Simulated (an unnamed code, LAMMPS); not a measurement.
# Glassy B2O3 (130 atoms) in motion, part 3 of 3

Wanted: a short trajectory of glassy B2O3 (130 atoms) with its pair distributions.

unnamed code; Kohn-Sham DFT, revPBE, PAW (set soft_2), plane waves.

The cell: 52 B and 78 O. The quench rate of 10 K/ps far exceeds what a furnace or splat quench reaches. The starting topology of bonds comes from the classical model. Sampling is at Γ alone, for a cell whose shortest periodic width is 12 Å.

So far, density (g/cm³): step 5 (local order late in the run) 1.8.

## (6) Single point at the last frame

The last frame is solved once more, with the analyses that the dynamics left out.

input.yaml

```yaml
crystal:
  lattice:
    - [11.8637, 0.0, 0.0]
    - [0.0, 11.8637, 0.0]
    - [0.0, 0.0, 11.8637]
  atoms:
    - { symbol: B, position: [0.45903, 0.07695, 0.60751] }
    - { symbol: B, position: [0.74577, 0.05798, 0.09103] }
    - { symbol: B, position: [0.69584, 0.48866, 0.68007] }
    - { symbol: B, position: [0.84367, 0.1405, 0.81753] }
    - { symbol: B, position: [0.2165, 0.26975, 0.09653] }
    - { symbol: B, position: [0.73534, 0.42046, 0.17479] }
    - { symbol: B, position: [0.70915, 0.15314, 0.4565] }
    - { symbol: B, position: [0.58186, 0.6659, 0.71494] }
    - { symbol: B, position: [0.19596, 0.61438, 0.22439] }
    - { symbol: B, position: [0.43337, 0.01138, 0.22958] }
    - { symbol: B, position: [0.0969, 0.70987, 0.49758] }
    - { symbol: B, position: [0.09293, 0.30205, 0.51306] }
    - { symbol: B, position: [0.52313, 0.15481, 0.80279] }
    - { symbol: B, position: [0.69302, 0.88734, 0.97569] }
    - { symbol: B, position: [0.68787, 0.80906, 0.36716] }
    - { symbol: B, position: [0.64821, 0.26026, 0.10558] }
    - { symbol: B, position: [0.0261, 0.50262, 0.44281] }
    - { symbol: B, position: [0.06508, 0.90871, 0.47683] }
    - { symbol: B, position: [0.75385, 0.95386, 0.50518] }
    - { symbol: B, position: [0.72288, 0.57814, 0.04726] }
    - { symbol: B, position: [0.01119, 0.7318, 0.19231] }
    - { symbol: B, position: [0.43339, 0.11959, 0.40232] }
    - { symbol: B, position: [0.44214, 0.96984, 0.86652] }
    - { symbol: B, position: [0.49867, 0.86973, 0.68513] }
    - { symbol: B, position: [0.11391, 0.18267, 0.7761] }
    - { symbol: B, position: [0.48544, 0.72497, 0.4122] }
    - { symbol: B, position: [0.16559, 0.36754, 0.71555] }
    - { symbol: B, position: [0.82545, 0.35993, 0.82231] }
    - { symbol: B, position: [0.30733, 0.42095, 0.22811] }
    - { symbol: B, position: [0.97722, 0.47289, 0.907] }
    - { symbol: B, position: [0.01333, 0.98845, 0.29521] }
    - { symbol: B, position: [0.27344, 0.8948, 0.99468] }
    [... 92 atom lines left out ...]
    - { symbol: O, position: [0.75545, 0.897, 0.40493] }
    - { symbol: O, position: [0.58563, 0.85244, 0.00851] }
    - { symbol: O, position: [0.82226, 0.06273, 0.7322] }
    - { symbol: O, position: [0.68431, 0.26125, 0.49864] }
    - { symbol: O, position: [0.46758, 0.22065, 0.34329] }
    - { symbol: O, position: [0.06519, 0.9903, 0.55724] }
kpoints:
  mp_grid: { grid: [1, 1, 1] }
hamiltonian:
  xc: revpbe
scf:
  occupations: { method: fixed }
output:
  forces: true
  stress: true
  populations: true
  dos:
    method: { smearing: { sigma: 0.15 } }
    de: 0.1
    projected: { site_lists: { B: [B], O: [O] } }
  eigenvalues: true
  write_density: true
  write_potential: true
  volumetric_format: npy
```

Started as:

```
$ dft run input.yaml --threads 4 --pin off --max-ram 8192MiB --backend cpu --events-out ev --progress --plain --runs-dir out
```

Numbers of over 12 decimals in the logs are rounded to 6 here.

Output:

```text
[...]
Crystal: 130 atoms, lattice volume = 1669.785 Å³
Basis set: ecut = 420 eV, 32675 PW (Γ), exchange–correlation on 160×160×160 points (8 copies of the dense FFT grid, shifted against one another)
Bands: 442, of which v1, the nominal top of the filled ones, is band 312 counted from 1 (311 counted from 0)
Symmetry: 1 space group operations
[...]
k-points: 1
[...]
SCF iter   1: F=—  HF=-52609.931694 eV  |F-HF|=—  |Δ(HF+E_count)|=         —  Δρ=3.78e-3  dr2=1.71e-1  ethr=1.77e-3  ⟨swp⟩=5.0  Hψ=1543  notcnv=0  defer=125
[...]
SCF iter   9: F=-52609.990257 eV  HF=-52609.990257 eV  |F-HF|=2.17e-9  |Δ(HF+E_count)|=   2.60e-8  Δρ=1.30e-6  dr2=2.31e-8  ethr=1.60e-11  ⟨swp⟩=23.0  Hψ=4151  notcnv=0
SCF 1 converged in 9 iterations: F = -52609.990257 eV  dr2 = 2.31e-8
[...]
WARN: The input density's exchange-correlation potential varies sharply where the density is thin. Do not read a vacuum level from v_tot or v_xc, or from such a field of the output density. On a cell that repeats whose density bears no net charge and no dipole along the vacuum's axis use v_es (v_loc + v_h of the components); [...]
SCF converged after 9 iterations
Free energy (F): -52609.990257 eV
[...]
Internal energy: -52609.990257 eV  (E = F + TS)
E sigma→0 (E₀):  -52609.990257 eV
Fermi energy:    0.568056 eV
[...]
--- Forces (eV/Å), atoms counted from 1 ---
  atom   1  B     -0.95532878    -2.30643582     0.41319329
  atom   2  B      0.46949298     0.48150298     0.36429943
  atom   3  B     -0.13424237    -1.83317100     1.56463761
  atom   4  B     -0.69939525    -0.47561277    -0.25126715
  atom   5  B     -1.42987553     1.39379041    -0.64190844
  atom   6  B      0.94434247     0.54995209    -1.29675059
  atom   7  B     -0.24393680    -0.01153491    -0.48077762
  atom   8  B      1.45765400    -0.16912324     0.74170029
  atom   9  B     -0.52678502     0.23651981    -0.59613695
  atom  10  B      1.60975802    -0.99203555    -0.21864996
  atom  11  B      0.20577132    -1.34473618    -0.14563506
  atom  12  B      0.14673906     0.53595548    -0.35212052
  atom  13  B     -0.94585623    -2.36566364     0.08389113
  atom  14  B     -2.10062413    -0.86252244     0.19708983
[...]
atom 129  O     -1.62440119     0.44159995     0.67295694
  atom 130  O      0.42938044     0.45470277     0.72972563
  max |Σ_I F_I| component: 4.70e-5 eV/Å
--- Stress (GPa, compression-positive) ---
       -0.652941      -0.428932       1.081180
       -0.428949      -2.719381      -0.474982
        1.081162      -0.474991       0.298947
  P = ⅓ Tr σ = -1.0245 GPa (-10.245 kbar)
--- Band table (eV) ---
[...]
--- Löwdin populations: 130 sites ---
  site symbol       q [e]
     0      B      2.3052
     1      B      2.2956
     2      B      2.3009
[...]
129      O      6.3857
  spilling = 0.009788 (of n_electrons = 624.000000)
```

It took 35 s on 4 threads of Arm Neoverse V1, shared host; peak memory 2.2 GiB.

The program notes that the exchange-correlation potential is rough where the density is thin.

Numbers from this run:

* free energy: -52609.9903 eV
* free energy per atom: -404.6922 eV/atom
* SCF cycles: 9
* pressure: -1.024 GPa
* r.m.s. force component: 1.021 eV/Å
* longest force: 3.706 eV/Å
* Fermi energy: 0.5681 eV
* gap (highest filled to lowest empty level): 5.11 eV
* spilling of the projection: 0.009788

Length of the force by element:

| element | coordination | atoms | mean length of the force (eV/Å) | spread | least | most |
| --- | --- | --- | --- | --- | --- | --- |
| B | all | 52 | 1.78 | 0.799 | 0.249 | 3.23 |
| O | all | 78 | 1.47 | 0.722 | 0.309 | 3.71 |

Löwdin charges by element (they lack the spilled electrons, 0.047 e an atom on average):

```csv
element,coordination,atoms,mean charge (e),spread,least,most
B,all,52,0.701,0.0175,0.666,0.739
O,all,78,-0.389,0.0202,-0.439,-0.34
```

Density of states as counts of states in windows of 1 eV (from the Fermi level), total and the larger projections:

| from (eV) | to (eV) | total | O p | B p |
| --- | --- | --- | --- | --- |
| -14 | -10 | 0.0 | 0.0 | 0.0 |
| -10 | -9 | 19.7 | 14.2 | 1.1 |
| -9 | -8 | 33.6 | 23.7 | 3.6 |
| -8 | -7 | 40.1 | 27.5 | 8.4 |
| -7 | -6 | 50.6 | 34.4 | 13.8 |
| -6 | -5 | 14.1 | 9.6 | 4.0 |
| -5 | -4 | 34.6 | 23.9 | 8.8 |
| -4 | -3 | 56.3 | 43.2 | 10.1 |
| -3 | -2 | 70.7 | 61.2 | 5.8 |
| -2 | -1 | 91.8 | 86.5 | 2.6 |
| -1 | 0 | 55.7 | 53.6 | 0.9 |
| 0 | 1 | 0.8 | 0.8 | 0.0 |
| 1 | 4 | 0.0 | 0.0 | 0.0 |
| 4 | 5 | 0.7 | 0.1 | 0.3 |

With fixed occupations the program's Fermi level is the highest filled level; weight inside the gap is the broadening of levels at its edges.

Between -22 and -14 eV lie 156 more states.

The levels nearest the highest filled one (over half full), pooled over k-points and spins:

| level less the highest filled one (eV) | occupation |
| --- | --- |
| -0.276 | 2 |
| -0.254 | 2 |
| -0.243 | 2 |
| -0.190 | 2 |
| -0.129 | 2 |
| 0 | 2 |
| 5.11 | 0 |
| 5.22 | 0 |
| 5.30 | 0 |
| 5.41 | 0 |
| 5.56 | 0 |
| 5.61 | 0 |

Electrostatic potential energy in the ab plane at fractional z = 0.103, with atoms of B and O within 0.2 Å of it. With pseudopotentials it is smooth inside the atoms' cores, unlike the true potential.

Ten even steps from '0' (-46 eV) to '9' (8 eV), each cell a mean:
```
436898302789999999999999889999997
002798202799999877899999999999985
325899878999998610279999999999997
325999999999998500179999999999997
003899999999951255789999999999996
446999999999830169999999999999998
899999999999986799999999977999999
999999999999999999999999511699999
999999999999999999999998401599999
999999999999999999999986656999999
999999999999999999999986689999999
999999999999999999999988768999999
877899999999999999999997326999999
302689999999999999999997558999998
201589997337999999999998889999997
754348885116999999999888999999998
985225313679999999985347899999999
999776001699999999861005899999999
999998535899999999984224589999999
999998424899999999998830159999999
999998423799999999999952268999999
999999752368999999999985236899999
999999830038899999999972004899999
889999852368999999999986347899999
```
Columns run along a (11.9 Å; values clipped at the 3rd and 97th percentile), rows up along b (11.9 Å). Atoms in or near the plane, at fractional coordinates: B at (0.75, 0.06), B at (0.22, 0.27), B at (0.65, 0.26), B at (0.04, 0.40), B at (0.03, 0.93), B at (0.26, 0.05), B at (0.52, 0.86), O at (0.44, 0.77), O at (0.22, 0.95), O at (0.72, 0.17), O at (0.03, 0.81), O at (0.78, 0.66).

Valence density in the ab plane at fractional z = 0.103, with atoms of B and O within 0.2 Å of it. It is the smooth field of the valence electrons, not physical close to the nuclei.

Values in e/Å³, 13 rows by 16 columns, each cell a mean:
```
0.7 0.4 0.7 4.7 1.6 0.1 0.1 0.3 0.6 0.2 0.0 0.1 0.1 0.1 0.0 0.2
1.6 0.6 0.2 0.9 0.4 0.1 0.2 0.5 0.6 0.4 0.1 0.0 0.0 0.0 0.0 0.4
5.1 1.6 0.1 0.0 0.0 0.1 2.1 3.5 0.6 0.2 0.1 0.0 0.0 0.0 0.0 0.8
0.5 0.2 0.0 0.0 0.1 0.1 1.1 1.7 0.2 0.0 0.0 0.3 1.2 0.4 0.0 0.2
0.0 0.0 0.0 0.0 0.1 0.0 0.0 0.0 0.0 0.0 0.1 1.0 5.0 1.4 0.1 0.0
0.0 0.0 0.0 0.0 0.0 0.0 0.0 0.0 0.0 0.0 0.1 0.5 0.7 0.2 0.0 0.0
0.2 0.1 0.0 0.0 0.0 0.0 0.0 0.0 0.0 0.0 0.1 1.1 1.8 0.2 0.0 0.1
0.6 0.5 0.2 0.1 1.1 0.7 0.1 0.0 0.0 0.0 0.1 0.7 1.1 0.2 0.1 0.4
0.5 2.3 1.5 0.6 2.7 1.8 0.1 0.0 0.2 0.4 0.4 0.3 0.1 0.0 0.1 0.2
0.1 1.0 1.0 0.6 0.5 0.2 0.0 0.0 0.2 0.5 0.6 0.6 0.1 0.0 0.0 0.0
0.0 0.0 0.5 2.6 0.9 0.1 0.0 0.0 0.0 0.1 1.1 4.7 1.3 0.1 0.0 0.0
0.0 0.0 0.3 1.8 1.0 0.4 0.2 0.0 0.0 0.0 0.3 1.7 0.8 0.1 0.0 0.0
0.4 0.2 0.2 0.9 0.7 0.6 0.2 0.1 0.1 0.0 0.1 0.4 0.6 0.3 0.0 0.1
```
Columns run along a (11.9 Å), rows up along b (11.9 Å). Atoms in or near the plane, at fractional coordinates: B at (0.75, 0.06), B at (0.22, 0.27), B at (0.65, 0.26), B at (0.04, 0.40), B at (0.03, 0.93), B at (0.26, 0.05), B at (0.52, 0.86), O at (0.44, 0.77), O at (0.22, 0.95), O at (0.72, 0.17), O at (0.03, 0.81), O at (0.78, 0.66).

Mean Löwdin charges: B +0.70, O -0.39 e (they miss 0.98 % of the electrons, so they add up to more than the cell's charge). The largest share in the top eV of filled states is O p (97 % of the projected weight), and in the lowest eV of empty states B p (76 % of the projected weight).

A closer look about O123, which bears the longest force: 13 atoms, nearest first, numbered in the order of the input, with positions taken from that point.

```csv
atom,x,y,z,distance (Å),bonds,Löwdin charge (e),Fx,Fy,Fz (eV/Å)
O123,0.00,0.00,0.00,0.00,2,-0.39,0.90,-2.38,2.69
B52,-0.43,0.85,-0.89,1.30,3,0.68,-0.98,1.28,-0.88
B34,-0.46,-1.01,0.86,1.41,3,0.71,0.13,2.44,-1.72
O98,-0.72,0.31,-2.12,2.26,2,-0.39,-1.04,1.09,-2.11
O127,-0.61,2.17,-0.54,2.32,2,-0.41,0.17,1.21,-0.65
O111,0.20,-2.17,0.83,2.33,2,-0.36,1.20,-0.75,0.86
O119,-1.61,-0.84,1.55,2.39,2,-0.35,1.06,-0.46,-0.65
B36,1.38,2.06,1.73,3.03,3,0.70,1.83,1.17,-1.34
O66,1.65,0.90,2.40,3.04,2,-0.37,-0.28,1.00,-0.49
B47,1.52,-2.55,0.79,3.07,3,0.72,0.22,-0.57,-0.24
B4,-0.36,3.10,0.47,3.15,3,0.69,-0.70,-0.48,-0.25
O55,0.16,2.70,1.68,3.18,2,-0.39,1.19,-0.05,0.03
B14,-2.14,0.09,2.35,3.18,3,0.67,-2.10,-0.86,0.20
```

The column of bonds counts only the pairs O-B within 1.82 Å; other neighbours, such as metal atoms beside each other in a compound, aren't counted, and periodic images can show an atom twice.

## (7) Outcome

```json
{
  "mean temperature, second half": "705.7 K",
  "temperature swing, second half": "41.29 K",
  "slope of the conserved energy against time, by least squares": "-0.0613 meV/atom/ps",
  "free energy per atom": "-404.6922 eV/atom",
  "pressure": "-1.024 GPa",
  "r.m.s. force component": "1.021 eV/Å",
  "gap (highest filled to lowest empty level)": "5.11 eV",
  "wall time of the 3 DFT runs": "39 min"
}
```

Over the second half of 198 fs the temperature averages 706 K with swings of 41 K r.m.s. The conserved energy stays within 0.12 meV/atom, peak to peak. The mean temperature of 706 K lies well off the 300 K of the input: without a thermostat, the energy that the start releases heats the cell. The run spans 0.20 ps, too short for its means to be equilibrium values. With the cutoffs above, all B atoms have 3 and all O atoms have 2 bonded neighbours. 100 % of the oxygens bridge two formers (B) and 0 % are non-bridging. Filled and empty levels are parted by 5.11 eV (at Γ alone); a semilocal functional tends to put such gaps too low. In a disordered cell it changes from sample to sample, and tail or defect levels can set it.

What to keep in mind: The network of bonds at the start is that of the classical potential that made the cell; DFT moved the atoms only locally, and no bond changed. The stress is far from hydrostatic: its diagonal is -0.7, -2.7, 0.3 GPa, compression counted positive. The pressure of a single frame lacks the kinetic term, about 0.76 GPa here.

Calculation beside experiment:

| quantity | measured | this cell | difference | method of the measurement |
| --- | --- | --- | --- | --- |
| nearest B–O distance | 1.35 Å | 1.39 Å | +3.0 % | in situ X-ray diffraction |

The cell differs from the measured distances by up to 3.0 %. Distances of this cell are positions of the first main peak of g(r), or bond means where the peak is narrow; means over all bonds within a cutoff lie farther out for broad shells. The network comes from the model that made the cell; DFT moved the atoms only locally, and no bond changed.

[Logs are printed without paths, hosts, clocks, repeated set-up lines and the standing remarks that a program may print on its own settings, such as how far it seeks lower states.]

[Hosts, paths, dates, database ids (printed as entryN), source tags and the programs' standing remarks are cut or masked in the printed files.]
